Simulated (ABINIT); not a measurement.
Records of electronic-structure calculations.

TlGa3 (Pm-3m): phonons by linear response. Symmetry: Pm-3m, No. 221, cubic system. Conventional cell: a = 4.189 Å, b = 4.189 Å, c = 4.189 Å, α = 90.00°, β = 90.00°, γ = 90.00°. Tl has 12 Ga at 2.96 Å nearest. Nearest to Ga lie 4 Tl at 2.96 Å and 8 Ga at 2.96 Å. Farther neighbours are not listed. The calculation used DFT LDA, scalar-relativistic, plane waves, HGH norm-conserving pseudopotentials in ABINIT 10.8.3, with cutoff 20 Ha, 6×6×6 k-mesh, nonlocal form spherical harmonics, Gaussian occupations, smearing width 0.01 Ha, tolvrs 1.00e-10, 2×2×2 q-mesh in one of its runs. The space group after relaxation is Pm-3m, the volume per atom is 18.4 Å³ and the highest optical zone-centre mode (no LO-TO term) is 125.4 cm⁻¹. The lowest optical zone-centre mode is -39.1 cm⁻¹, the q mesh is 2×2×2 and the lowest mode on the q mesh (acoustic ones at the zone centre apart) is -49.5 cm⁻¹. For “imaginary modes on the q mesh” the answer is yes. TlGa3 (Pm-3m) is unstable: a mode solved on the 2×2×2 mesh is imaginary, 50i cm⁻¹; its spectrum reaches 141 cm⁻¹. At the LDA level the optical modes of TlGa3 (Pm-3m) at the zone centre run from 39i to 125 cm⁻¹, so the structure is a saddle point, with 3 modes beyond 10i cm⁻¹ there. The structure was built from a prototype and need not be the compound's stable phase. The program's warnings: Pseudopotential file pspxc: 1, not equal TO input ixc: 7 
 and ASR/=0 not allowed with q/=0 => ASR reset to 0 locally 
. The most unstable solved mode lies at q = (0.5, 0.5, 0.5), on the zone boundary, so the distortion that it points to doubles the cell. These are harmonic frequencies at zero temperature: anharmonic shifts and linewidths and thermal expansion are left out. Spin-orbit coupling is left out, which can matter for the heavy elements here. The HGH files keep few electrons and have no core correction, which is cheap but rough for Ga and Tl. In a metal the frequencies hang on the k mesh and the smearing, most of all near Kohn anomalies. The q mesh stands for a supercell only 8.4 Å across, so branches between the solved wavevectors are rough.

Wall times in the study that this comes from, which may hold more runs than are used here (ABINIT, LDA, TlGa3, 4 atoms), on shared hosts:

| run | k-mesh | cutoff | q-mesh | hardware | wall time |
| --- | --- | --- | --- | --- | --- |
| single point | 4×4×4 | 20 Ha | – | 4 MPI ranks of Arm Neoverse V1 | 2.5 s |
| relax cell and atoms | 4×4×4 | 21 Ha | – | 4 MPI ranks of Arm Neoverse V1 | 14 s |
| relax cell and atoms | 6×6×6 | 26 Ha | – | 4 MPI ranks of Arm Neoverse V1 | 16 s |
| single point | 6×6×6 | 20 Ha | – | 4 MPI ranks of Arm Neoverse V1 | 3.4 s |
| zone-centre linear response | 6×6×6 | 20 Ha | – | 4 MPI ranks of Arm Neoverse V1 | 15 s |
| zone-centre analysis | 6×6×6 | 20 Ha | – | 1 thread of Arm Neoverse V1 | 0.51 s |
| phonons by linear response | 6×6×6 | 20 Ha | 2×2×2 | 4 MPI ranks of Arm Neoverse V1 | 3.9 min |
| phonon dispersion | 6×6×6 | 20 Ha | 2×2×2 | 1 thread of Arm Neoverse V1 | 0.52 s |
| phonon density of states | 6×6×6 | 20 Ha | 2×2×2 | 1 thread of Arm Neoverse V1 | 0.62 s |

Each time is that of one step. Some steps read the files of earlier runs, which need not all be listed here.

[Hosts, paths, dates, database ids (printed as entryN), source tags and the programs' standing remarks are cut or masked in the printed files.]
